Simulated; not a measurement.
## Screening in BaTiO3 (R3m)

Aim: the electronic dielectric constant of BaTiO3 (R3m) by perturbation theory, a sum over states and the RPA step of G0W0.

Calculated with an electronic-structure code; linear response on r2SCAN, plane waves, PAW.

### 1. The structure

Symmetry: R3m, No. 160, trigonal system. Conventional cell: a = 5.655 Å, b = 5.655 Å, c = 6.955 Å, α = 90.00°, β = 90.00°, γ = 120.00°. Nearest to Ba lie 12 O at 2.79 to 2.89 Å. Nearest to Ti lie 6 O at 1.87 to 2.14 Å. O has 2 Ti at 1.87 to 2.14 Å and 4 Ba at 2.79 to 2.89 Å nearest. Farther neighbours and most contacts between anions are not listed.

The cell and positions come from the Crystallography Open Database and are kept as given unless a step says otherwise. Spin-orbit coupling is left out unless a step names it. The default PAW set here is soft_2. Its files were made with PBE.

### 2. Response to a homogeneous field

The response to a uniform field gives ε∞, a yardstick for the screening that GW builds on its mesh.

This step: dielectric response by perturbation theory, r2SCAN, plane waves, PAW.

File input.yaml:

```yaml
crystal:
  lattice:
    - [2.8273666084, 1.6323808724, 2.3183934932]
    - [-2.8273666084, 1.6323808724, 2.3183934932]
    - [0.0, -3.2647617449, 2.3183934932]
  atoms:
    - { symbol: Ba, position: [0.0, 0.0, 0.0] }
    - { symbol: Ti, position: [0.4845, 0.4845, 0.4845] }
    - { symbol: O, position: [0.5086, 0.5086, 0.0175] }
    - { symbol: O, position: [0.0175, 0.5086, 0.5086] }
    - { symbol: O, position: [0.5086, 0.0175, 0.5086] }
kpoints:
  mp_grid: { grid: [6, 6, 6] }
hamiltonian:
  xc: r2scan
scf:
  occupations: { method: fixed }
dielectric: {}
```

The run is started by

```
> dft run input.yaml --threads 3 --pin off --max-ram 92160MiB --backend cuda --events-out ev --progress --plain --runs-dir out --devices 1 --max-vram 13GiB  # rebuilt from the run's record
```

Numbers of over 12 decimals in the logs are rounded to 6 here.

The program printed:

```text
GPUs: using 1 of 1 available (devices: 1).
Engine: dft, x86_64-unknown-linux-gnu
Pseudopotentials: kind: paw
Pseudopotential: Ba, paw, valence charge 10, recommended cutoff 500 eV (meta_gga), Ba.paw
Pseudopotential: Ti, paw, valence charge 12, recommended cutoff 500 eV (meta_gga), Ti.paw
Pseudopotential: O, paw, valence charge 6, recommended cutoff 500 eV (meta_gga), O.paw
Functional definition: r2SCAN
  parameter k0 = 0.174
  parameter k1 = 0.065
  parameter a1 = 4.9479
  exchange = r2scan_x(k0 = k0, k1 = k1, a1 = a1)
  correlation = r2scan_c
device memory: the entry about to start is reckoned to put 2.8 GiB on a device that reports 56.1 GiB free (of which the cap on the GPU budget leaves the run 13.0 GiB)
GPU FFT provider: cuFFT
GPU libraries: cuBLAS 13.8.2, cuFFT 12.4.0, cuSOLVER 12.3.4
Crystal: 5 atoms, lattice volume = 64.201 Å³
Basis set: ecut = 500 eV, 1647 PW (Γ), exchange–correlation on 120×120×120 points (64 copies of the dense FFT grid, shifted against one another)
Bands: 25, of which v1, the nominal top of the filled ones, is band 20 counted from 1 (19 counted from 0)
Symmetry: 6 space group operations
k-points: 68 of 216 (irreducible under 2 space group operations, time reversal used)
Non-local potential: Ba, projectors of the file, l = 0: 3, l = 1: 2, l = 2: 2, l = 3: 2
Non-local potential: Ti, projectors of the file, l = 0: 3, l = 1: 2, l = 2: 3, l = 3: 1
Non-local potential: O, projectors of the file, l = 0: 2, l = 1: 2, l = 2: 1
PAW form: soft (Blöchl's): semilocal exchange-correlation on the pseudo side does not see the compensation charge
PAW frozen core: Ba, regenerated for the run's functional (the file was generated under x = pbe(κ = 0.804, μ = 0.219515), c = pbe(β = 0.066725))
PAW frozen core: Ti, regenerated for the run's functional (the file was generated under x = pbe(κ = 0.804, μ = 0.219515), c = pbe(β = 0.066725))
PAW frozen core: O, regenerated for the run's functional (the file was generated under x = pbe(κ = 0.804, μ = 0.219515), c = pbe(β = 0.066725))
PAW one-centre angular grid: Ba, 302 points (default); XC on 160 Gauss nodes
PAW one-centre angular grid: Ti, 590 points (default); XC on 160 Gauss nodes
PAW one-centre angular grid: O, 302 points (default); XC on 160 Gauss nodes
Initial density: superposition of atomic densities (neutral atoms: chi_scale 0, normalization atom), corrected by the library's trained network
Initial wavefunctions: pseudopotential atomic-orbital guess
GPU buffer pool allocated for 27000 grid points (all kernels)
GPU transforms: local potential and band sums: pruned to the plane-wave sphere, on 30×30×30
Functional: x = r2scan, c = r2scan; τ floored in thin density (d = 2e-4 eV/Å³)
SCF iter   1: F=—  HF=-10183.728094 eV  |F-HF|=—  |Δ(HF+E_count)|=         —  Δρ=2.09e-2  dr2=3.50e-1  dr2_τ=2.49e-1  ethr=1.77e-3  ⟨swp⟩=4.8  Hψ=7325  notcnv=0  defer=138
preconditioner: auto → Resta (q_TF=auto, 2.521 Å⁻¹)  ε∞=4.9  [insulator: Δε(μ)=3.257 eV  Ē_g=13.213 eV  n_scr=18 (ndim 8)  ℏωp=26.2 eV  f_vac=0.000  ε∞_Penn≈4.9]
SCF iter   2: F=—  HF=-10183.837702 eV  |F-HF|=—  |Δ(HF+E_count)|=   1.10e-1  Δρ=1.07e-2  dr2=4.46e-2  dr2_τ=1.88e-2  ethr=8.75e-4  ⟨swp⟩=3.4  Hψ=3786  notcnv=0  defer=104
SCF iter   3: F=—  HF=-10183.831794 eV  |F-HF|=—  |Δ(HF+E_count)|=   5.91e-3  Δρ=3.58e-3  dr2=5.45e-3  dr2_τ=4.11e-4  ethr=1.12e-4  ⟨swp⟩=2.5  Hψ=2486  notcnv=0  defer=153
SCF iter   4: F=—  HF=-10183.831118 eV  |F-HF|=—  |Δ(HF+E_count)|=   6.77e-4  Δρ=1.43e-3  dr2=9.10e-4  dr2_τ=1.47e-4  ethr=1.36e-5  ⟨swp⟩=2.2  Hψ=2880  notcnv=0  defer=197
SCF iter   5: F=—  HF=-10183.830985 eV  |F-HF|=—  |Δ(HF+E_count)|=   1.32e-4  Δρ=3.13e-4  dr2=4.73e-5  dr2_τ=3.94e-6  ethr=2.28e-6  ⟨swp⟩=2.0  Hψ=2384  notcnv=0  defer=201
SCF iter   6: F=—  HF=-10183.830872 eV  |F-HF|=—  |Δ(HF+E_count)|=   1.13e-4  Δρ=8.08e-5  dr2=4.97e-6  dr2_τ=2.87e-7  ethr=1.18e-7  ⟨swp⟩=2.3  Hψ=2753  notcnv=0  defer=68
SCF iter   7: F=—  HF=-10183.830947 eV  |F-HF|=—  |Δ(HF+E_count)|=   7.52e-5  Δρ=7.60e-6  dr2=2.36e-8  dr2_τ=3.83e-9  ethr=1.24e-8  ⟨swp⟩=2.6  Hψ=2709  notcnv=0  defer=68
SCF iter   8: F=—  HF=-10183.830947 eV  |F-HF|=—  |Δ(HF+E_count)|=   2.10e-8  Δρ=2.32e-6  dr2=3.29e-9  dr2_τ=3.02e-10  ethr=5.89e-11  ⟨swp⟩=2.0  Hψ=2932  notcnv=0  defer=68
SCF iter   9: F=-10183.830947 eV  HF=-10183.830947 eV  |F-HF|=1.27e-11  |Δ(HF+E_count)|=  3.62e-10  Δρ=4.09e-7  dr2=7.49e-11  dr2_τ=5.49e-12  ethr=1.00e-12  ⟨swp⟩=7.7  Hψ=8304  notcnv=0
SCF 1 converged in 9 iterations: F = -10183.830947 eV  dr2 = 7.49e-11
  greatest PAW one-centre occupation: 0.999 electrons in one spin orbital (limit 2), on the Ti atom at site 1 (counted from 0), in its partial waves of l = 1
the response reads at least the filled bands of the reference SCF and the lowest empty band at each k-point, and that SCF's band table does not vouch for those bands. The notice of the band table in this run's record says why
device memory: the entry about to start is reckoned to put 0.5 GiB on a device that reports 59.3 GiB free (of which the cap on the GPU budget leaves the run 13.0 GiB)
NSCF: frozen V_eff on 1 k-points
device memory: the entry about to start is reckoned to put 0.5 GiB on a device that reports 59.3 GiB free (of which the cap on the GPU budget leaves the run 13.0 GiB)
NSCF: frozen V_eff on 1 k-points
device memory: the entry about to start is reckoned to put 0.5 GiB on a device that reports 59.2 GiB free (of which the cap on the GPU budget leaves the run 13.0 GiB)
NSCF: frozen V_eff on 1 k-points
device memory: the entry about to start is reckoned to put 0.5 GiB on a device that reports 59.1 GiB free (of which the cap on the GPU budget leaves the run 13.0 GiB)
NSCF: frozen V_eff on 1 k-points
device memory: the entry about to start is reckoned to put 0.5 GiB on a device that reports 58.9 GiB free (of which the cap on the GPU budget leaves the run 13.0 GiB)
NSCF: frozen V_eff on 1 k-points
device memory: the entry about to start is reckoned to put 0.1 GiB on a device that reports 59.2 GiB free (of which the cap on the GPU budget leaves the run 13.0 GiB)
device memory: the entry about to start is reckoned to put 2.6 GiB on a device that reports 59.0 GiB free (of which the cap on the GPU budget leaves the run 13.0 GiB)
DFPT response loops at Γ: preconditioner auto → none (the input reference at scf.mixing.eps_inf says where Resta's filter doesn't serve); β = 0.50; Broyden in place of MSR1
── the response to a field inside a basis, on 6×6×6 k-points: an SCF that follows is theirs, and a resumed run solves both again ──
device memory: the entry about to start is reckoned to put 0.3 GiB on a device that reports 60.4 GiB free (of which the cap on the GPU budget leaves the run 12.9 GiB)
GPU FFT provider: cuFFT
GPU libraries: cuBLAS 13.8.2, cuFFT 12.4.0, cuSOLVER 12.3.4
Bands: 21, of which v1, the nominal top of the filled ones, is band 20 counted from 1 (19 counted from 0)
k-points: 28 of 216 (time reversal used)
Initial density: handed on by an earlier stage of this run
Initial wavefunctions: pseudopotential atomic-orbital guess (no wavefunctions were taken with the density)
GPU buffer pool allocated for 27000 grid points (all kernels)
GPU transforms: band sums: pruned to the plane-wave sphere, on 30×30×30
Eigensolver: Dense (28 Hₖ)
SCF iter   1: F=—  HF=-10183.818053 eV  |F-HF|=—  |Δ(HF+E_count)|=         —  Δρ=1.41e-4  dr2=2.03e-6  dr2_τ=5.20e-6  ethr=1.00e-1
preconditioner: auto → Resta (q_TF=auto, 2.521 Å⁻¹)  ε∞=6.2  [insulator: Δε(μ)=2.974 eV  Ē_g=11.511 eV  n_scr=18 (ndim 8)  ℏωp=26.2 eV  f_vac=0.000  ε∞_Penn≈6.2]
SCF iter   2: F=—  HF=-10183.818062 eV  |F-HF|=—  |Δ(HF+E_count)|=   8.47e-6  Δρ=7.78e-5  dr2=7.14e-7  dr2_τ=5.41e-7  ethr=5.08e-9
SCF iter   3: F=—  HF=-10183.818065 eV  |F-HF|=—  |Δ(HF+E_count)|=   3.28e-6  Δρ=2.36e-5  dr2=3.62e-7  dr2_τ=4.28e-8  ethr=1.79e-9
SCF iter   4: F=-10183.818065 eV  HF=-10183.818065 eV  |F-HF|=1.44e-8  |Δ(HF+E_count)|=   3.69e-8  Δρ=6.16e-6  dr2=1.08e-8  dr2_τ=3.28e-9  ethr=9.05e-10
SCF 1 converged in 4 iterations: F = -10183.818065 eV  dr2 = 1.08e-8
  greatest PAW one-centre occupation: 1.000 electrons in one spin orbital (limit 2), on the Ti atom at site 1 (counted from 0), in its partial waves of l = 1
device memory: the entry about to start is reckoned to put 0.1 GiB on a device that reports 59.5 GiB free (of which the cap on the GPU budget leaves the run 12.9 GiB)
device memory: the entry about to start is reckoned to put 2.1 GiB on a device that reports 58.9 GiB free (of which the cap on the GPU budget leaves the run 12.9 GiB)
DFPT response loops at Γ: mixed as the last ones told, above
SCF converged after 9 iterations
Free energy (F): -10183.830947 eV
Harris-Foulkes:  -10183.830947 eV  (|F-HF|=1.27e-11)
Internal energy: -10183.830947 eV  (E = F + TS)
E sigma→0 (E₀):  -10183.830947 eV
Fermi energy:    9.917108 eV
--- Per-component energies (eV) ---
  E_band       = -173.576964
  E_kinetic    = 975.426087
  E_local      = -2117.758410  (includes V_loc(G=0)·N_el)
  E_nonlocal   = 199.877745
  E_hartree    = 829.183916
  E_xc         = -475.635867
  E_vxc        = -604.754514  (∫ρ·V_xc dr)
  E_paw        = -6785.434936  (= ΣΔE_a)
  E_vpaw       = -321.560565  (= ΣTr[D̂ρ^β])
  E_aug_tail   = 0.003066  (compensation charges beyond the density's cutoff)
  E_vtau       = 36.821843  (kinetic-family band-sum trace: ∫τ·v_τ [+ j·A + Jᵃ·Aᵃ] dr)
  E_ewald      = -2809.213684
  E_core_change = -0.278864  (= ΣΔE_core)
  E_smearing   = -0.000000  (= −TS)
  E_closure    = 0.000000  (closes the sum)
  Σ components = -10183.830947   (vs F -10183.830947, Δ=0.00e0)
--- Band table (eV; the first three rows and the last of 68) ---
  k-point 0: bands = [... 16 lower, 8.8039, 9.4350, 9.5486, 9.5486, 12.7160, 12.7160, 12.8528, 14.7907, ... 1 higher]
  k-point 1: bands = [... 16 lower, 8.6513, 9.0138, 9.4254, 9.4590, 12.7603, 13.0721, 13.1061, 14.7877, ... 1 higher]
  k-point 2: bands = [... 16 lower, 8.3723, 8.4856, 9.1290, 9.1973, 12.8296, 13.7327, 13.8338, 14.7748, ... 1 higher]
  k-point 67: bands = [... 16 lower, 7.6167, 9.9031, 9.9031, 9.9171, 14.6514, 14.8074, 14.8074, 17.2666, ... 1 higher]
--- Dielectric response (ions clamped): 3 representative field directions + reference, inside a basis on a mesh of 216 k-points (Σ response iterations 21) ---
  ε∞ (high-frequency dielectric tensor):
        5.483147     0.000000     0.000000
        0.000000     5.483147     0.000000
        0.000000     0.000000     5.046546
  Born effective charges Z* (e; rows j = field, columns β = displacement):
    site 0:
         2.78311    0.00000    0.00000
         0.00000    2.78311    0.00000
         0.00000    0.00000    2.74098
    site 1:
         6.42318    0.00000    0.00000
         0.00000    6.42318    0.00000
         0.00000    0.00000    5.45320
    site 2:
        -1.96536   -0.00000   -0.00000
        -0.00000   -4.17217    1.40428
        -0.00000    1.19099   -2.73139
    site 3:
        -3.62047   -0.95558   -1.21614
        -0.95558   -2.51706   -0.70214
        -1.03143   -0.59549   -2.73139
    site 4:
        -3.62047    0.95558    1.21614
         0.95558   -2.51706   -0.70214
         1.03143   -0.59549   -2.73139
  Z* charge neutrality: 2.197e-3 e pre-enforcement
  solved inside a basis spanned on kpoints, on 6×6×6 k-points, its susceptibility summed on 10×10×10: ε∞ is read to err by 1.6e-2, Z* by 3.6e-2 e (field_mesh: kpoints solves on kpoints); Z* is corrected for what the basis lacks
```

Elapsed: 56 s, on 1 × NVIDIA H100 80GB HBM3 (shared by 6 runs) with 3 threads of AMD EPYC 7R13 (Zen 3), shared host; peak memory 1.8 GiB; 73 s of CPU time.

In the SCF lines HF is the Harris–Foulkes energy and dr2 the Hartree energy of the density residual, in eV; the loop may stop once dr2 is under the threshold and the program's other checks hold. Hψ counts applications of the Hamiltonian.

Numbers from this step:

| Quantity | Value |
| --- | --- |
| stated error of ε∞ | 0.016 |

One over ε∞ averages 0.19, somewhat under the quarter of exact exchange in PBE0.

High-frequency dielectric tensor:

```
5.48 0.00 0.00
0.00 5.48 0.00
0.00 0.00 5.05
```

Born effective charge (e), principal values of the symmetric part by kind of site:

```tsv
atom	atoms with these values	low	middle	high	mean
Ba1	1	2.74	2.78	2.78	2.77
Ti2	1	5.45	6.42	6.42	6.10
O3	3	-4.94	-1.97	-1.97	-2.96
```

In full for Ti2:

```
6.42 0.00 0.00
0.00 6.42 0.00
0.00 0.00 5.45
```

[end of part 1 of 2]

[Paths, hosts, dates, memory and timing lines, banners, echoed tables and standing remarks are left out of the program output.]

[Logs are printed without paths, hosts, clocks, repeated set-up lines and the standing remarks that a program may print on its own settings, such as how far it seeks lower states.]

[Runs of the session that timed out or met a known fault of the program may be left out.]

[Cells called generated may have been cut or substituted from an entry of the Crystallography Open Database or the Materials Project.]

[Hosts, paths, dates, database ids (printed as entryN), source tags and the programs' standing remarks are cut or masked in the printed files.]
